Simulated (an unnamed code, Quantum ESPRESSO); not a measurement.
# 1T-CaBr2, layer by layer, part 6 of 7

Aim: screening, gap and ionisation potential of 1T-CaBr2 against the number of layers.

Quantum ESPRESSO 7.5; plane-wave DFT, RPBE, GBRV ultrasoft pseudopotentials made under PBE; geometry by the unnamed code with PAW datasets.

So far. Step 13 (Electrostatic potential, 2 layers): The slope in the vacuum is 0.100 eV/Å for an applied 0.10 V/Å, as it should be. Step 14 (Bands along a path, 2 layers: no field): Along this path the valence top lies between K and Γ and the conduction bottom at M.

## (16) Relaxation with the unnamed code, 3 layers

Level of this step: plane-wave DFT, PBE-D3(BJ), unnamed-code PAW (unnamed code).

System of this step: 1T-CaBr2, 3 layers, AA stacking. The cell holds 9 atoms: 6 Br and 3 Ca. Cell: a = 4.270 Å, b = 4.270 Å, c = 32.672 Å, α = 90.0°, β = 90.0°, γ = 120.0°. It derives from CaBr2. Vacuum lies along c.

File input.yaml:

```yaml
crystal:
  lattice:
    - [4.27, 0.0, 0.0]
    - [-2.135, 3.6979284742, 0.0]
    - [0.0, 0.0, 32.6717751295]
  atoms:
    - { symbol: Br, position: [0.6666666667, 0.3333333333, 0.2601633969] }
    - { symbol: Ca, position: [0.0, 0.0, 0.306440727] }
    - { symbol: Br, position: [0.3333333333, 0.6666666667, 0.352718057] }
    - { symbol: Br, position: [0.6666666667, 0.3333333333, 0.4537226699] }
    - { symbol: Ca, position: [0.0, 0.0, 0.5] }
    - { symbol: Br, position: [0.3333333333, 0.6666666667, 0.5462773301] }
    - { symbol: Br, position: [0.6666666667, 0.3333333333, 0.647281943] }
    - { symbol: Ca, position: [0.0, 0.0, 0.693559273] }
    - { symbol: Br, position: [0.3333333333, 0.6666666667, 0.7398366031] }
kpoints:
  mp_grid: { grid: [6, 6, 1] }
hamiltonian:
  xc: pbe
  dispersion: d3bj
scf:
  occupations: { method: fermi_dirac, width: 0.05 }
  convergence: { dr2_threshold: 1.0e-08 }
efield:
  axis: 3
  dipole_correction: true
  ramp_position: 0.97
  ramp_width: 0.04
relax:
  f_tol: 0.01
  cell: { fix: [c, alpha, beta] }
output:
  write_potential: true
  write_density: true
  volumetric_format: npy
```

Started as:

```sh
dft run input.yaml --threads 4 --pin off --max-ram 8192MiB --backend cpu --events-out ev --progress --plain --runs-dir out
```

Numbers of over 12 decimals in the logs are rounded to 6 here.

What it wrote:

```text
[...]
Crystal: 9 atoms, lattice volume = 515.892 Å³
Basis set: ecut = 420 eV, 10051 PW (Γ), exchange–correlation on 60×60×450 points (8 copies of the dense FFT grid, shifted against one another)
Bands: 45, of which v1, the nominal top of the filled ones, is band 36 counted from 1 (35 counted from 0)
Symmetry: 6 space group operations
k-points: 7 of 36 (time reversal used)
[...]
SCF iter   1: F=—  HF=-22170.117822 eV  |F-HF|=—  |Δ(HF+E_count)|=         —  Δρ=5.14e-4  dr2=5.09e-3  ethr=1.77e-3  p=-0.000 e·Å  D=-1.30e-4 V/Å  ΔV_dip=0.00 eV  dr2_dipole=2.91e-7  V_vac-E_F(+/−)=4.91/4.90 eV  ⟨swp⟩=19.6  Hψ=2352  notcnv=0
[...]
SCF iter   8: F=-22170.122772 eV  HF=-22170.122772 eV  |F-HF|=1.03e-9  |Δ(HF+E_count)|=   6.75e-9  Δρ=2.96e-7  dr2=9.15e-10  ethr=1.39e-11  p=0.000 e·Å  D=2.67e-7 V/Å  ΔV_dip=-0.00 eV  dr2_dipole=9.79e-13  V_vac-E_F(+/−)=4.94/4.94 eV  ⟨swp⟩=9.4  Hψ=2131  notcnv=0
SCF 1 converged in 8 iterations: F = -22170.122772 eV  dr2 = 9.15e-10
[...]
relax step   1: F+E_penalty+E_count = -22170.12277192 eV  Δ(F+E_penalty+E_count) = +0.000e0 eV  max|allowed force component| = 1.786e-1 eV/Å  Δτ_max = 0.0000 Å  P = +0.056 GPa  Ω = 515.892 Å³  fix = [c, alpha, beta]  reactions: c +0.286 GPa  (8 SCF iters, accepted)
Crystal: 9 atoms, lattice volume = 501.518 Å³
Basis set: ecut = 420 eV, 9751 PW (Γ), exchange–correlation on 60×60×450 points (8 copies of the dense FFT grid, shifted against one another)
[...]
SCF iter   7: F=-22170.139670 eV  HF=-22170.139670 eV  |F-HF|=1.28e-8  |Δ(HF+E_count)|=   1.53e-7  Δρ=1.31e-6  dr2=8.17e-9  ethr=1.39e-11  p=0.000 e·Å  D=1.72e-7 V/Å  ΔV_dip=-0.00 eV  dr2_dipole=8.26e-13  V_vac-E_F(+/−)=5.09/5.09 eV  ⟨swp⟩=7.1  Hψ=2243  notcnv=0
SCF 2 converged in 7 iterations: F = -22170.139670 eV  dr2 = 8.17e-9
relax step   2: F+E_penalty+E_count = -22170.13966993 eV  Δ(F+E_penalty+E_count) = -1.690e-2 eV  max|allowed force component| = 2.096e-1 eV/Å  Δτ_max = 0.1910 Å  P = -0.315 GPa  Ω = 501.518 Å³  energy of the carried Pulay correction = +4.610e-4 eV  fix = [c, alpha, beta]  reactions: c -0.410 GPa  (7 SCF iters, accepted)
Crystal: 9 atoms, lattice volume = 505.671 Å³
Basis set: ecut = 420 eV, 9847 PW (Γ), exchange–correlation on 60×60×450 points (8 copies of the dense FFT grid, shifted against one another)
[...]
SCF iter   7: F=-22170.160184 eV  HF=-22170.160184 eV  |F-HF|=2.99e-9  |Δ(HF+E_count)|=   3.25e-8  Δρ=6.28e-7  dr2=2.19e-9  ethr=1.39e-11  p=0.000 e·Å  D=2.03e-7 V/Å  ΔV_dip=-0.00 eV  dr2_dipole=6.65e-13  V_vac-E_F(+/−)=5.03/5.03 eV  ⟨swp⟩=9.0  Hψ=2093  notcnv=0
SCF 3 converged in 7 iterations: F = -22170.160184 eV  dr2 = 2.19e-9
[...]
relax step   3: F+E_penalty+E_count = -22170.16018397 eV  Δ(F+E_penalty+E_count) = -2.051e-2 eV  max|allowed force component| = 1.012e-2 eV/Å  Δτ_max = 0.0838 Å  P = -0.095 GPa  Ω = 505.671 Å³  energy of the carried Pulay correction = +3.265e-4 eV  fix = [c, alpha, beta]  reactions: c -0.057 GPa  (7 SCF iters, accepted)
[...]
relax step   4: F+E_penalty+E_count = -22170.16119076 eV  Δ(F+E_penalty+E_count) = -1.007e-3 eV  max|allowed force component| = 7.258e-3 eV/Å  Δτ_max = 0.0163 Å  P = -0.050 GPa  Ω = 504.078 Å³  energy of the carried Pulay correction = +3.780e-4 eV  fix = [c, alpha, beta]  reactions: c -0.028 GPa  (6 SCF iters, accepted)
[...]
relax step   5: F+E_penalty+E_count = -22170.16158947 eV  Δ(F+E_penalty+E_count) = -3.987e-4 eV  max|allowed force component| = 2.228e-4 eV/Å  Δτ_max = 0.0036 Å  P = -0.002 GPa  Ω = 502.161 Å³  energy of the carried Pulay correction = +4.401e-4 eV  fix = [c, alpha, beta]  reactions: c -0.005 GPa  (6 SCF iters, accepted)
[...]
SCF iter   3: F=-22170.161127 eV  HF=-22170.161126 eV  |F-HF|=7.10e-9  |Δ(HF+E_count)|=   1.06e-7  Δρ=1.95e-6  dr2=3.54e-9  ethr=1.39e-11  p=-0.000 e·Å  D=-1.98e-7 V/Å  ΔV_dip=0.00 eV  dr2_dipole=4.14e-12  V_vac-E_F(+/−)=5.04/5.04 eV  ⟨swp⟩=12.3  Hψ=2487  notcnv=0
SCF 6 converged in 3 iterations: F = -22170.161127 eV  dr2 = 3.54e-9
relax step   6: F+E_penalty+E_count = -22170.16112650 eV  Δ(F+E_penalty+E_count) = +4.630e-4 eV  max|allowed force component| = 2.238e-4 eV/Å  Δτ_max = 0.0000 Å  P = -0.002 GPa  Ω = 502.161 Å³  fix = [c, alpha, beta]  reactions: c -0.005 GPa  stress off target by 4.17e-4 GPa on what of the cell is left free  SCF on the basis re-selected at this cell (its energy is not comparable with the rows above)  (3 SCF iters)
[...]
SCF converged after 3 iterations
Free energy (F): -22170.161127 eV
[...]
Internal energy: -22170.161127 eV  (E = F + TS)
E sigma→0 (E₀):  -22170.161127 eV
Fermi energy:    0.480800 eV
Dipole field:    D = 0.000002 V/Å  (p = 0.000004 e·Å, saw-weighted, corrected)
Work function:   Φ+ = 5.0408 eV   Φ− = 5.0409 eV
[...]
--- Forces (eV/Å), atoms counted from 1 ---
  atom   1  Br     0.00000000    -0.00000000     0.00020804
  atom   2  Ca    -0.00000000     0.00000000     0.00013370
  atom   3  Br     0.00000000    -0.00000000    -0.00001896
  atom   4  Br     0.00000000     0.00000000    -0.00022403
  atom   5  Ca    -0.00000000    -0.00000000     0.00000621
  atom   6  Br     0.00000000    -0.00000000     0.00020903
  atom   7  Br     0.00000000     0.00000000     0.00002720
  atom   8  Ca     0.00000000     0.00000000    -0.00013539
  atom   9  Br     0.00000000     0.00000000    -0.00020757
  max |Σ_I F_I| component: 1.77e-6 eV/Å
--- Stress (GPa, compression-positive) ---
       -0.000417       0.000000       0.000000
        0.000000      -0.000417      -0.000000
        0.000000      -0.000000      -0.004627
  P = ⅓ Tr σ = -0.0018 GPa (-0.018 kbar)
--- Band table (eV; the first three rows and the last of 7) ---
  k-point 0: bands = [... 32 lower, -2.0803, -2.0437, -2.0437, -1.8226, 3.1067, 3.3636, 3.5761, 3.6434, ... 5 higher]
  k-point 1: bands = [... 32 lower, -2.2168, -2.1661, -2.0433, -1.8697, 3.3237, 3.3851, 3.4438, 3.9250, ... 5 higher]
  k-point 2: bands = [... 32 lower, -2.4133, -2.3556, -2.2631, -2.1224, 2.9528, 3.0331, 3.1092, 4.3144, ... 5 higher]
  k-point 6: bands = [... 32 lower, -2.5893, -2.5893, -2.4391, -2.4391, 3.8494, 3.9741, 4.0855, 4.1154, ... 5 higher]
--- Relaxed structure (5 steps of the walk, 5 accepted, 1 SCFs on fresh bases) ---
[...]
cell:  # Å, volume = 502.1611 Å³
    - [4.212790, 0.0, 0]
    - [-2.106395, 3.648383, 0]
    - [0, 0, 32.6717751295]
  atoms:
    - { symbol: Br, position: [0.666667, 0.333333, 0.260107] }
    - { symbol: Ca, position: [2.2652279673560135e-18, 0, 0.308441] }
    - { symbol: Br, position: [0.333333, 0.666667, 0.356557] }
    - { symbol: Br, position: [0.666667, 0.333333, 0.451946] }
    - { symbol: Ca, position: [0, 0, 0.500000] }
    - { symbol: Br, position: [0.333333, 0.666667, 0.548055] }
    - { symbol: Br, position: [0.666667, 0.333333, 0.643443] }
    - { symbol: Ca, position: [-2.265477277984696e-18, 0, 0.691559] }
    - { symbol: Br, position: [0.333333, 0.666667, 0.739893] }
```

Wall time 37 s (4 threads of Arm Neoverse N1, shared host); peak memory 0.85 GiB; 2.4 min of CPU time.

Relaxation path:

```
step  energy less that of the first step (eV)  largest force component (eV/Å)  pressure (GPa)  volume (Å³)
   1                                   0.0000                          0.1786            0.06       515.89
   2                                  -0.0169                          0.2096           -0.32       501.52
   3                                  -0.0374                          0.0101           -0.09       505.67
   4                                  -0.0384                          0.0073           -0.05       504.08
   5                                  -0.0388                          0.0002            0.00       502.16
  6*                                  -0.0384                          0.0002            0.00       502.16
```

Relaxation steps marked * repeat the geometry before them on a plane-wave basis chosen anew for their cell, so energy and pressure can jump there.

Forces are held to the 6 operations that the run works with; a distortion that breaks them can't arise in this run.

| cell as run | before | after | change |
| --- | --- | --- | --- |
| a (Å) | 4.270 | 4.213 | -1.3 % |
| b (Å) | 4.270 | 4.213 | -1.3 % |

The atoms that moved most (Å, along periodic axes as changes of fractional coordinates times the final cell, across vacuum about the mean position):

| atom | dx | dy | dz | length |
| --- | --- | --- | --- | --- |
| Br7 | 0.000 | 0.000 | -0.125 | 0.125 |
| Br3 | 0.000 | 0.000 | 0.125 | 0.125 |
| Ca8 | 0.000 | 0.000 | -0.065 | 0.065 |
| Ca2 | 0.000 | 0.000 | 0.065 | 0.065 |
| Br6 | 0.000 | 0.000 | 0.058 | 0.058 |
| Br4 | 0.000 | 0.000 | -0.058 | 0.058 |

This step gave:

* free energy: -22170.1611 eV
* Fermi energy: 0.4808 eV
* gap by band count: 4.613 eV
* dipole along the normal: 4.24e-6 e·Å
* vacuum level at the upper face over a Fermi level inside the gap: 5.041 eV
* vacuum level at the lower face over a Fermi level inside the gap: 5.041 eV

## (17) Self-consistent run, 3 layers: no field

Level of this step: plane-wave DFT, RPBE, GBRV ultrasoft pseudopotentials made under PBE (Quantum ESPRESSO 7.5). input_dft overrides the functional of the files.

File n3.f0.in:

```
&control
  prefix = 'n3.f0'
  outdir = './out'
  pseudo_dir = './pseudo'
  calculation = 'scf'
  tprnfor = .true.
  tefield = .true.
  dipfield = .true.
/
&system
  ibrav = 0
  nat = 9
  ntyp = 2
  ecutwfc = 40
  ecutrho = 200
  input_dft = 'rpbe'
  occupations = 'smearing'
  smearing = 'fd'
  degauss = 0.004
  edir = 3
  emaxpos = 0.97
  eopreg = 0.04
  eamp = 0.0
  nbnd = 40
/
&electrons
  conv_thr = 1e-09
  mixing_beta = 0.4
  electron_maxstep = 120
  mixing_mode = 'plain'
/
ATOMIC_SPECIES
  Br  79.9040  br_pbe_v1.4.uspp.F.UPF
  Ca  40.0780  ca_pbe_v1.uspp.F.UPF
CELL_PARAMETERS angstrom
  4.21279030481760 0.00000000000000 -0.00000000000000
  -2.10639515240880 3.64838342478883 -0.00000000000000
  -0.00000000000000 -0.00000000000000 32.67177512950000
ATOMIC_POSITIONS crystal
  Br  0.666666666667 0.333333333333 0.260107031128
  Ca  0.000000000000 -0.000000000000 0.308440672184
  Br  0.333333333333 0.666666666667 0.356556738400
  Br  0.666666666667 0.333333333333 0.451945790603
  Ca  0.000000000000 -0.000000000000 0.500000220651
  Br  0.333333333333 0.666666666667 0.548054656883
  Br  0.666666666667 0.333333333333 0.643443026819
  Ca  -0.000000000000 0.000000000000 0.691559107703
  Br  0.333333333333 0.666666666667 0.739892755630
K_POINTS automatic
  6 6 1 0 0 0
```

Started as:

```sh
OMP_NUM_THREADS=1 mpirun -n 4 pw.x -nk 2 -in n3.f0.in > n3.f0.out
```

What it wrote:

```text
[banner, memory and clock lines left out]
Program PWSCF v.7.5 starts
[...]
number of electrons       =        72.00
     number of Kohn-Sham states=           40
     kinetic-energy cutoff     =      40.0000  Ry
     charge density cutoff     =     200.0000  Ry
[...]
number of k points=    20  Fermi-Dirac smearing, width (Ry)=  0.0040
[...]
Dense  grid:   161455 G-vectors     FFT dimensions: (  36,  36, 288)
[...]
negative rho (up, down):  2.591E-04 0.000E+00
[...]
Starting wfcs are   54 randomized atomic wfcs
[...]
negative rho (up, down):  1.217E-04 0.000E+00
[...]
estimated scf accuracy    <       0.15390853 Ry
[...]
negative rho (up, down):  7.375E-05 0.000E+00
[...]
estimated scf accuracy    <       0.02452463 Ry
[...]
negative rho (up, down):  9.486E-05 0.000E+00
[...]
estimated scf accuracy    <       0.00322614 Ry
[...]
negative rho (up, down):  6.425E-05 0.000E+00
[...]
estimated scf accuracy    <       0.00018386 Ry
[...]
negative rho (up, down):  5.379E-05 0.000E+00
[...]
estimated scf accuracy    <       0.00004783 Ry
[...]
negative rho (up, down):  5.301E-05 0.000E+00
[...]
estimated scf accuracy    <       0.00003896 Ry
[...]
negative rho (up, down):  5.475E-05 0.000E+00
[...]
estimated scf accuracy    <       0.00000063 Ry
[...]
negative rho (up, down):  5.661E-05 0.000E+00
[...]
estimated scf accuracy    <       0.00000134 Ry
[...]
negative rho (up, down):  5.797E-05 0.000E+00
[...]
estimated scf accuracy    <       0.00000012 Ry
[...]
negative rho (up, down):  5.888E-05 0.000E+00
[...]
Total length         59.2711 bohr
[...]
estimated scf accuracy    <       0.00000005 Ry
[...]
negative rho (up, down):  6.035E-05 0.000E+00
[...]
Computed dipole along edir(3) :
        Dipole                0.0000 Ry au,          0.0000 Debye
        Dipole field          0.0000 Ry au,
        Potential amp.       -0.0000 Ry
        Total length         59.2711 bohr
[...]
the Fermi energy is    -0.5270 ev
!    total energy              =    -507.76470332 Ry
     estimated scf accuracy    <          6.2E-10 Ry
     smearing contrib. (-TS)   =      -0.00000000 Ry
     internal energy E=F+TS    =    -507.76470332 Ry
[...]
one-electron contribution =   -2527.04720115 Ry
     hartree contribution      =    1274.03172308 Ry
     xc contribution           =    -193.55456861 Ry
     ewald contribution        =     938.80534335 Ry
     electric field correction =       0.00000000 Ry
     convergence has been achieved in  11 iterations
     negative rho (up, down):  6.035E-05 0.000E+00
[...]
Total force =     0.014668     Total SCF correction =     0.000059
[...]
```

Numbers from this step:

* free energy: -6908.4907 eV
* Fermi energy: -0.527 eV
* dipole along the normal: 0 e·Å
* valence top, on the run's zero: -1.734 eV
* conduction bottom, on the run's zero: 3.024 eV
* gap by band count: 4.758 eV

## (18) Potential by pp.x, 3 layers

File n3.f0.pot.in:

```
&inputpp
  prefix = 'n3.f0'
  outdir = './out'
  filplot = 'n3.f0.pot.dat'
  plot_num = 11
/
```

Started as:

```sh
OMP_NUM_THREADS=1 mpirun -n 4 pp.x -in n3.f0.pot.in > n3.f0.pot.out
```

This step gave:

| Quantity | Value |
| --- | --- |
| slope of the potential above | 3.30e-6 eV/Å |
| upper vacuum line continued to the top atoms, over the valence top | 7.293 eV |
| slope of the potential below | -5.49e-6 eV/Å |
| lower vacuum line continued to the bottom atoms, over the valence top | 7.293 eV |
| vacuum level at the upper face over the valence top of the mesh | 7.293 eV |
| vacuum level at the lower face over the valence top of the mesh | 7.293 eV |

## (19) Ground state, 3 layers: field 0.1 V/Å

n3.f1.in, as its differences from the input of step 17:

```diff
@@ -1,3 +1,3 @@
 &control
-  prefix = 'n3.f0'
+  prefix = 'n3.f1'
   outdir = './out'
@@ -22,3 +22,3 @@
   eopreg = 0.04
-  eamp = 0.0
+  eamp = 0.00194469
   nbnd = 40
@@ -30,2 +30,3 @@
   mixing_mode = 'plain'
+  startingpot = 'file'
 /
```

Started as:

```sh
cp -r out/n3.f0.save out/n3.f1.save
OMP_NUM_THREADS=1 mpirun -n 4 pw.x -nk 2 -in n3.f1.in > n3.f1.out
```

What it wrote:

```text
[banner, memory and clock lines left out]
Program PWSCF v.7.5 starts
[...]
number of electrons       =        72.00
     number of Kohn-Sham states=           40
     kinetic-energy cutoff     =      40.0000  Ry
     charge density cutoff     =     200.0000  Ry
[...]
number of k points=    20  Fermi-Dirac smearing, width (Ry)=  0.0040
[...]
Dense  grid:   161455 G-vectors     FFT dimensions: (  36,  36, 288)
[...]
The initial density is read from file :
[...]
negative rho (up, down):  6.035E-05 0.000E+00
[...]
Starting wfcs are   54 randomized atomic wfcs
[...]
negative rho (up, down):  5.984E-05 0.000E+00
[...]
estimated scf accuracy    <       0.00406267 Ry
[...]
negative rho (up, down):  5.990E-05 0.000E+00
[...]
estimated scf accuracy    <       0.00098670 Ry
[...]
negative rho (up, down):  6.009E-05 0.000E+00
[...]
estimated scf accuracy    <       0.00002260 Ry
[...]
negative rho (up, down):  6.017E-05 0.000E+00
[...]
estimated scf accuracy    <       0.00001055 Ry
[...]
negative rho (up, down):  6.021E-05 0.000E+00
[...]
estimated scf accuracy    <       0.00000306 Ry
[...]
negative rho (up, down):  6.028E-05 0.000E+00
[...]
estimated scf accuracy    <       0.00000004 Ry
[...]
negative rho (up, down):  6.028E-05 0.000E+00
[...]
estimated scf accuracy    <       0.00000002 Ry
[...]
negative rho (up, down):  6.030E-05 0.000E+00
[...]
estimated scf accuracy    <          4.5E-09 Ry
[...]
negative rho (up, down):  6.030E-05 0.000E+00
[...]
estimated scf accuracy    <          1.3E-09 Ry
[...]
negative rho (up, down):  6.031E-05 0.000E+00
[...]
Computed dipole along edir(3) :
        Dipole                0.2011 Ry au,          0.5111 Debye
        Dipole field          0.0007 Ry au,
        E field amplitude [Ha a.u.]:  1.9447E-03
        Potential amp.        0.1421 Ry
        Total length         59.2711 bohr
[...]
the Fermi energy is     0.7636 ev
!    total energy              =    -507.76509418 Ry
     estimated scf accuracy    <          2.8E-10 Ry
     smearing contrib. (-TS)   =       0.00000000 Ry
     internal energy E=F+TS    =    -507.76509418 Ry
[...]
one-electron contribution =   -2527.04619622 Ry
     hartree contribution      =    1274.03085448 Ry
     xc contribution           =    -193.55446363 Ry
     ewald contribution        =     938.80534335 Ry
     electric field correction =      -0.00063216 Ry
     convergence has been achieved in  10 iterations
     negative rho (up, down):  6.031E-05 0.000E+00
[...]
Total force =     0.015357     Total SCF correction =     0.000069
[...]
```

Read from the output:

| Item | Value |
| --- | --- |
| free energy | -6908.4960 eV |
| Fermi energy | 0.7636 eV |
| dipole along the normal | 0.1064 e·Å |
| valence top, on the run's zero | -1.661 eV |
| conduction bottom, on the run's zero | 2.898 eV |
| gap by band count | 4.559 eV |

## (20) Potential by pp.x, 3 layers

File n3.f1.pot.in:

```
&inputpp
  prefix = 'n3.f1'
  outdir = './out'
  filplot = 'n3.f1.pot.dat'
  plot_num = 11
/
```

Started as:

```sh
OMP_NUM_THREADS=1 mpirun -n 4 pp.x -in n3.f1.pot.in > n3.f1.pot.out
```

Read from the output:

* slope of the potential above: 0.1000 eV/Å
* upper vacuum line continued to the top atoms, over the valence top: 7.398 eV
* slope of the potential below: 0.09999 eV/Å
* lower vacuum line continued to the bottom atoms, over the valence top: 7.083 eV

The slope in the vacuum is 0.100 eV/Å for an applied 0.10 V/Å, as it should be.

[end of part 6 of 7]

[Logs are printed without paths, hosts, clocks, repeated set-up lines and the standing remarks that a program may print on its own settings, such as how far it seeks lower states.]

[Hosts, paths, dates, database ids (printed as entryN), source tags and the programs' standing remarks are cut or masked in the printed files.]

[Maps of the electrostatic potential energy from the unnamed code leave out the sawtooth potential of an applied field or a dipole correction, so their vacuum need not be flat; planar profiles and work functions include it.]
